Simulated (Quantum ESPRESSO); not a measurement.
# Simulated XPS, UPS and emission spectra of MnO2, part 16 of 28

What would valence photoemission of MnO2 look like, and what sets its shape?

Quantum ESPRESSO 7.5; DFT, PBE, plane waves, ultrasoft GBRV pseudopotentials, scalar-relativistic (the session's first sound run).

So far. Step 12 (With PBEsol: self-consistent run): The value for the absolute magnetization stays at 6.19 μB, as in step 2 (changed since: PBEsol ultrasoft GBRV and potentials gbrv-PBEsol-1.5). Step 15 (With PBEsol: bands): Of the bands kept, 1 crosses the Fermi level on this path, both spins counted.

## 17. With LDA: levels for the DOS

Level of this step: DFT, LDA, plane waves, ultrasoft GBRV pseudopotentials, scalar-relativistic (Quantum ESPRESSO).

The levels for the density of states are solved on the fixed potential, without another SCF cycle.

nscf.in

```
&control
  calculation = 'nscf'
  prefix = 'pes'
  outdir = './tmp'
  pseudo_dir = './pp'
  verbosity = 'high'
/
&system
  ibrav = 0
  nat = 6
  ntyp = 2
  ecutwfc = 40.0
  ecutrho = 200.0
  occupations = 'smearing'
  nbnd = 45
  smearing = 'fd'
  degauss = 0.00147
  nspin = 2
  starting_magnetization(1) = 0.267
/
&electrons
  conv_thr = 3.6e-08
  mixing_beta = 0.3
  electron_maxstep = 120
  diago_full_acc = .true.
/
ATOMIC_SPECIES
Mn 54.9380 mn_lda_v1.5.uspp.F.UPF
O 15.9990 o_lda_v1.2.uspp.F.UPF
CELL_PARAMETERS angstrom
 4.398300000 0.000000000 0.000000000
 0.000000000 4.398300000 0.000000000
 0.000000000 0.000000000 2.873000000
ATOMIC_POSITIONS crystal
Mn 0.500000000 0.500000000 0.500000000
Mn 0.000000000 0.000000000 0.000000000
O 0.805150000 0.194850000 0.500000000
O 0.694850000 0.694850000 0.000000000
O 0.194850000 0.805150000 0.500000000
O 0.305150000 0.305150000 0.000000000
K_POINTS automatic
8 8 14 0 0 0
```

Command:

```sh
$ OMP_NUM_THREADS=1 mpirun -n 4 pw.x -nk 4 -in nscf.in > nscf.out
```

The program printed:

```text
[banner, memory and clock lines left out]
Program PWSCF v.7.5 starts

          URL

     Atomic positions and unit cell read from directory:
     ./tmp/pes.save/

     Message from routine setup:
     using ibrav=0 with symmetry is DISCOURAGED, use correct ibrav instead

     G-vector sticks info

     bravais-lattice index     =            0
     lattice parameter (alat)  =       8.3116  a.u.
     unit-cell volume          =     375.0610 (a.u.)^3
     number of atoms/cell      =            6
     number of atomic types    =            2
     number of electrons       =        54.00
     number of Kohn-Sham states=           45
     kinetic-energy cutoff     =      40.0000  Ry
     charge density cutoff     =     200.0000  Ry
     Exchange-correlation= SLA  PZ   NOGX NOGC
                           (   1   1   0   0   0   0   0)

     celldm(1)=   8.311582  celldm(2)=   0.000000  celldm(3)=   0.000000
     celldm(4)=   0.000000  celldm(5)=   0.000000  celldm(6)=   0.000000

     crystal axes: (cart. coord. in units of alat)
               a(1) = (   1.000000   0.000000   0.000000 )
               a(2) = (   0.000000   1.000000   0.000000 )
               a(3) = (   0.000000   0.000000   0.653207 )

     reciprocal axes: (cart. coord. in units 2 pi/alat)
               b(1) = (  1.000000  0.000000  0.000000 )
               b(2) = (  0.000000  1.000000  0.000000 )
               b(3) = (  0.000000  0.000000  1.530908 )

     PseudoPot. # 1 for Mn read from file:
     ./pp/mn_lda_v1.5.uspp.F.UPF
     Pseudo is Ultrasoft + core correction, Zval = 15.0
     Generated by new atomic code, or converted to UPF format
     Using radial grid of  859 points,  6 beta functions with:
                l(1) =   0
                l(2) =   0
                l(3) =   1
                l(4) =   1
                l(5) =   2
                l(6) =   2
     Q(r) pseudized with  8 coefficients,  rinner =    0.950   0.950   0.950
                                                       0.950   0.950

     PseudoPot. # 2 for O  read from file:
     ./pp/o_lda_v1.2.uspp.F.UPF
     Pseudo is Ultrasoft + core correction, Zval =  6.0
     Generated by new atomic code, or converted to UPF format
     Using radial grid of  737 points,  5 beta functions with:
                l(1) =   0
                l(2) =   0
                l(3) =   1
                l(4) =   1
                l(5) =   2
     Q(r) pseudized with  8 coefficients,  rinner =    0.900   0.900   0.900
                                                       0.900   0.900

     atomic species   valence    mass     pseudopotential
     Mn               15.00    54.93800     Mn( 1.00)
     O                 6.00    15.99900     O ( 1.00)

     Starting magnetic structure
     atomic species   magnetization
     Mn              0.267
     O               0.000

     16 Sym. Ops., with inversion, found ( 8 have fractional translation)

                                    s                        frac. trans.

      isym =  1     identity

 cryst.   s( 1) = (     1          0          0      )
                  (     0          1          0      )
                  (     0          0          1      )

 cart.    s( 1) = (  1.0000000  0.0000000  0.0000000 )
                  (  0.0000000  1.0000000  0.0000000 )
                  (  0.0000000  0.0000000  1.0000000 )

      isym =  2     180 deg rotation - cart. axis [0,0,1]

 cryst.   s( 2) = (    -1          0          0      )
                  (     0         -1          0      )
                  (     0          0          1      )

 cart.    s( 2) = ( -1.0000000  0.0000000  0.0000000 )
                  (  0.0000000 -1.0000000  0.0000000 )
                  (  0.0000000  0.0000000  1.0000000 )

      isym =  3     180 deg rotation - cart. axis [0,1,0]

 cryst.   s( 3) = (    -1          0          0      )    f =(  0.5000000 )
                  (     0          1          0      )       (  0.5000000 )
                  (     0          0         -1      )       (  0.5000000 )

 cart.    s( 3) = ( -1.0000000  0.0000000  0.0000000 )    f =(  0.5000000 )
                  (  0.0000000  1.0000000  0.0000000 )       (  0.5000000 )
                  (  0.0000000  0.0000000 -1.0000000 )       (  0.3266035 )

      isym =  4     180 deg rotation - cart. axis [1,0,0]

 cryst.   s( 4) = (     1          0          0      )    f =(  0.5000000 )
                  (     0         -1          0      )       (  0.5000000 )
                  (     0          0         -1      )       (  0.5000000 )

 cart.    s( 4) = (  1.0000000  0.0000000  0.0000000 )    f =(  0.5000000 )
                  (  0.0000000 -1.0000000  0.0000000 )       (  0.5000000 )
                  (  0.0000000  0.0000000 -1.0000000 )       (  0.3266035 )

      isym =  5     180 deg rotation - cart. axis [1,1,0]

 cryst.   s( 5) = (     0          1          0      )
                  (     1          0          0      )
                  (     0          0         -1      )

 cart.    s( 5) = (  0.0000000  1.0000000  0.0000000 )
                  (  1.0000000  0.0000000  0.0000000 )
                  (  0.0000000  0.0000000 -1.0000000 )

      isym =  6     180 deg rotation - cart. axis [1,-1,0]

 cryst.   s( 6) = (     0         -1          0      )
                  (    -1          0          0      )
                  (     0          0         -1      )

 cart.    s( 6) = (  0.0000000 -1.0000000  0.0000000 )
                  ( -1.0000000  0.0000000  0.0000000 )
                  (  0.0000000  0.0000000 -1.0000000 )

      isym =  7      90 deg rotation - cart. axis [0,0,-1]

 cryst.   s( 7) = (     0         -1          0      )    f =(  0.5000000 )
                  (     1          0          0      )       (  0.5000000 )
                  (     0          0          1      )       (  0.5000000 )

 cart.    s( 7) = (  0.0000000  1.0000000  0.0000000 )    f =(  0.5000000 )
                  ( -1.0000000  0.0000000  0.0000000 )       (  0.5000000 )
                  (  0.0000000  0.0000000  1.0000000 )       (  0.3266035 )

      isym =  8      90 deg rotation - cart. axis [0,0,1]

 cryst.   s( 8) = (     0          1          0      )    f =(  0.5000000 )
                  (    -1          0          0      )       (  0.5000000 )
                  (     0          0          1      )       (  0.5000000 )

 cart.    s( 8) = (  0.0000000 -1.0000000  0.0000000 )    f =(  0.5000000 )
                  (  1.0000000  0.0000000  0.0000000 )       (  0.5000000 )
                  (  0.0000000  0.0000000  1.0000000 )       (  0.3266035 )

      isym =  9     inversion

 cryst.   s( 9) = (    -1          0          0      )
[...]
4.4589   6.2631   6.2631   6.7980   7.8855   8.0815   8.1781   8.1781
     8.3174   8.6585   9.1708   9.1708   9.8017  10.3121  10.6016  13.1540
    13.1540  13.9054  17.9544  21.2018  21.2018  23.7209  24.8217  25.3405
    27.7645  28.8183  28.8183  29.0023  29.9548

     occupation numbers
     1.0000   1.0000   1.0000   1.0000   1.0000   1.0000   1.0000   1.0000
     1.0000   1.0000   1.0000   1.0000   1.0000   1.0000   1.0000   1.0000
     1.0000   1.0000   1.0000   1.0000   1.0000   1.0000   1.0000   1.0000
     1.0000   1.0000   1.0000   1.0000   1.0000   1.0000   0.3599   0.0000
     0.0000   0.0000   0.0000   0.0000   0.0000   0.0000   0.0000   0.0000
     0.0000   0.0000   0.0000   0.0000   0.0000

          k = 0.0000 0.0000 0.1094 (  1591 PWs)   bands (ev):

   -70.6579 -70.6550 -39.7967 -39.7877 -39.6928 -39.6928 -39.6310 -39.6310
    -9.3348  -7.4423  -7.0320  -7.0320   2.3758   3.0151   3.7330   4.4123
     4.4123   6.3645   6.3645   6.5575   7.6497   7.9972   7.9972   8.0952
     8.3626   8.7500   9.3274   9.3274   9.7285  10.4269  10.5765  13.0403
    13.0403  13.8264  18.1238  21.4168  21.4168  23.8062  24.8195  25.3951
    27.6697  28.7737  28.7737  28.7997  29.5070

     occupation numbers
     1.0000   1.0000   1.0000   1.0000   1.0000   1.0000   1.0000   1.0000
[...]
0.0000   0.0000   0.0000   0.0000   0.0000

          k = 0.0000 0.0000 0.2187 (  1615 PWs)   bands (ev):

[...]
27.4214  28.3199  28.5934  28.6205  28.6205

     occupation numbers
[...]
0.0000   0.0000   0.0000   0.0000   0.0000

          k = 0.0000 0.0000 0.3281 (  1611 PWs)   bands (ev):

[...]
27.1086  27.6590  27.8139  28.3257  28.3257

     occupation numbers
[...]
0.0000   0.0000   0.0000   0.0000   0.0000

          k = 0.0000 0.0000 0.4374 (  1611 PWs)   bands (ev):

[...]
26.8190  26.8515  27.5122  27.9068  27.9068

     occupation numbers
[...]
0.0000   0.0000   0.0000   0.0000   0.0000

          k = 0.0000 0.0000 0.5468 (  1611 PWs)   bands (ev):

[...]
26.2029  26.5746  27.4554  27.4554  27.5786

     occupation numbers
[...]
0.0000   0.0000   0.0000   0.0000   0.0000

          k = 0.0000 0.0000 0.6561 (  1611 PWs)   bands (ev):

[...]
26.0983  26.3594  27.0898  27.0898  27.9912

     occupation numbers
[...]
0.0000   0.0000   0.0000   0.0000   0.0000

          k = 0.0000 0.0000-0.7655 (  1602 PWs)   bands (ev):

[...]
26.1908  26.1908  26.9396  26.9396  28.6481

     occupation numbers
[...]
0.0000   0.0000   0.0000   0.0000   0.0000

          k = 0.0000 0.1250 0.0000 (  1603 PWs)   bands (ev):

[...]
occupation numbers
[...]
k = 0.0000 0.1250 0.1094 (  1604 PWs)   bands (ev):

[...]
occupation numbers
[...]
k = 0.0000 0.1250 0.2187 (  1596 PWs)   bands (ev):

[...]
occupation numbers
[...]
k = 0.0000 0.1250 0.3281 (  1610 PWs)   bands (ev):

[...]
occupation numbers
[...]
k = 0.0000 0.1250 0.4374 (  1611 PWs)   bands (ev):

[...]
occupation numbers
[...]
k = 0.0000 0.1250 0.5468 (  1608 PWs)   bands (ev):

[...]
occupation numbers
[...]
k = 0.0000 0.1250 0.6561 (  1605 PWs)   bands (ev):

[...]
occupation numbers
[...]
k = 0.0000 0.1250-0.7655 (  1596 PWs)   bands (ev):

[...]
occupation numbers
[...]
k = 0.0000 0.2500 0.0000 (  1595 PWs)   bands (ev):

[...]
k = 0.0000 0.2500 0.1094 (  1604 PWs)   bands (ev):

[...]
k = 0.0000 0.2500-0.7655 (  1612 PWs)   bands (ev):

[...]
k = 0.0000 0.3750-0.7655 (  1588 PWs)   bands (ev):

[...]
k = 0.0000-0.5000 0.0000 (  1628 PWs)   bands (ev):

[...]
k = 0.0000-0.5000 0.1094 (  1614 PWs)   bands (ev):

[...]
k = 0.0000-0.5000 0.2187 (  1612 PWs)   bands (ev):

[...]
k = 0.0000-0.5000 0.3281 (  1624 PWs)   bands (ev):

[...]
k = 0.0000-0.5000 0.4374 (  1598 PWs)   bands (ev):

[...]
k = 0.0000-0.5000 0.5468 (  1594 PWs)   bands (ev):

[...]
k = 0.0000-0.5000 0.6561 (  1572 PWs)   bands (ev):

[...]
k = 0.0000-0.5000-0.7655 (  1592 PWs)   bands (ev):

[...]
k = 0.1250 0.1250-0.7655 (  1600 PWs)   bands (ev):

[...]
k = 0.1250 0.2500-0.7655 (  1592 PWs)   bands (ev):

[...]
k = 0.1250 0.3750-0.7655 (  1592 PWs)   bands (ev):

[...]
k = 0.1250-0.5000 0.0000 (  1612 PWs)   bands (ev):

[...]
0.0000   0.0000   0.0000   0.
[... cut ...]
   1.0000   1.0000
[...]
k = 0.0000 0.1250-0.7655 (  1596 PWs)   bands (ev):

[...]
k = 0.0000 0.2500 0.6561 (  1611 PWs)   bands (ev):

[...]
k = 0.0000 0.2500-0.7655 (  1612 PWs)   bands (ev):

[...]
k = 0.0000 0.3750 0.0000 (  1614 PWs)   bands (ev):

[...]
k = 0.0000 0.3750 0.1094 (  1616 PWs)   bands (ev):

[...]
k = 0.0000 0.3750 0.2187 (  1603 PWs)   bands (ev):

[...]
k = 0.0000 0.3750 0.3281 (  1611 PWs)   bands (ev):

[...]
occupation numbers
[...]
k = 0.0000 0.3750 0.4374 (  1603 PWs)   bands (ev):

[...]
occupation numbers
[...]
k = 0.0000 0.3750 0.5468 (  1601 PWs)   bands (ev):

[...]
occupation numbers
[...]
k = 0.0000 0.3750 0.6561 (  1588 PWs)   bands (ev):

[...]
occupation numbers
[...]
k = 0.0000 0.3750-0.7655 (  1588 PWs)   bands (ev):

[...]
27.1019  27.1019  27.2146  27.2146  28.2627

     occupation numbers
[...]
0.0000   0.0000   0.0000   0.0000   0.0000

          k = 0.0000-0.5000 0.0000 (  1628 PWs)   bands (ev):

[...]
28.0519  28.0519  30.0301  30.0301  32.0844

     occupation numbers
[...]
0.0000   0.0000   0.0000   0.0000   0.0000

          k = 0.0000-0.5000 0.1094 (  1614 PWs)   bands (ev):

[...]
27.9794  27.9794  29.5266  29.5266  31.7090

     occupation numbers
[...]
0.0000   0.0000   0.0000   0.0000   0.0000

          k = 0.0000-0.5000 0.2187 (  1612 PWs)   bands (ev):

[...]
6.1714   6.1714   6.3010   6.3010   7.1937   7.1937   9.1484   9.1484
    11.1996  11.1996  11.6202  11.6202  12.1293  12.1293  13.6911  13.6911
    14.5543  14.5543  21.1230  21.1230  23.8119  23.8119  26.1731  26.1731
    27.6600  27.6600  28.7989  28.7989  30.8403

     occupation numbers
     1.0000   1.0000   1.0000   1.0000   1.0000   1.0000   1.0000   1.0000
     1.0000   1.0000   1.0000   1.0000   1.0000   1.0000   1.0000   1.0000
     1.0000   1.0000   1.0000   1.0000   1.0000   1.0000   1.0000   1.0000
     0.0000   0.0000   0.0000   0.0000   0.0000   0.0000   0.0000   0.0000
     0.0000   0.0000   0.0000   0.0000   0.0000   0.0000   0.0000   0.0000
     0.0000   0.0000   0.0000   0.0000   0.0000

          k = 0.0000-0.5000 0.3281 (  1624 PWs)   bands (
```

The job ended after 39 s (4 MPI ranks of Arm Neoverse V2, shared host; 2.6 min of CPU time).

(Part 16 of 28 ends here.)

[Logs are printed without paths, hosts, clocks, repeated set-up lines and the standing remarks that a program may print on its own settings, such as how far it seeks lower states.]

[Hosts, paths, dates, database ids (printed as entryN), source tags and the programs' standing remarks are cut or masked in the printed files.]

[Maps of the electrostatic potential energy from the unnamed code leave out the sawtooth potential of an applied field or a dipole correction, so their vacuum need not be flat; work functions include it.]

[Peak lists hold at most the 14 tallest peaks of each spectrum; further lines can be left out.]
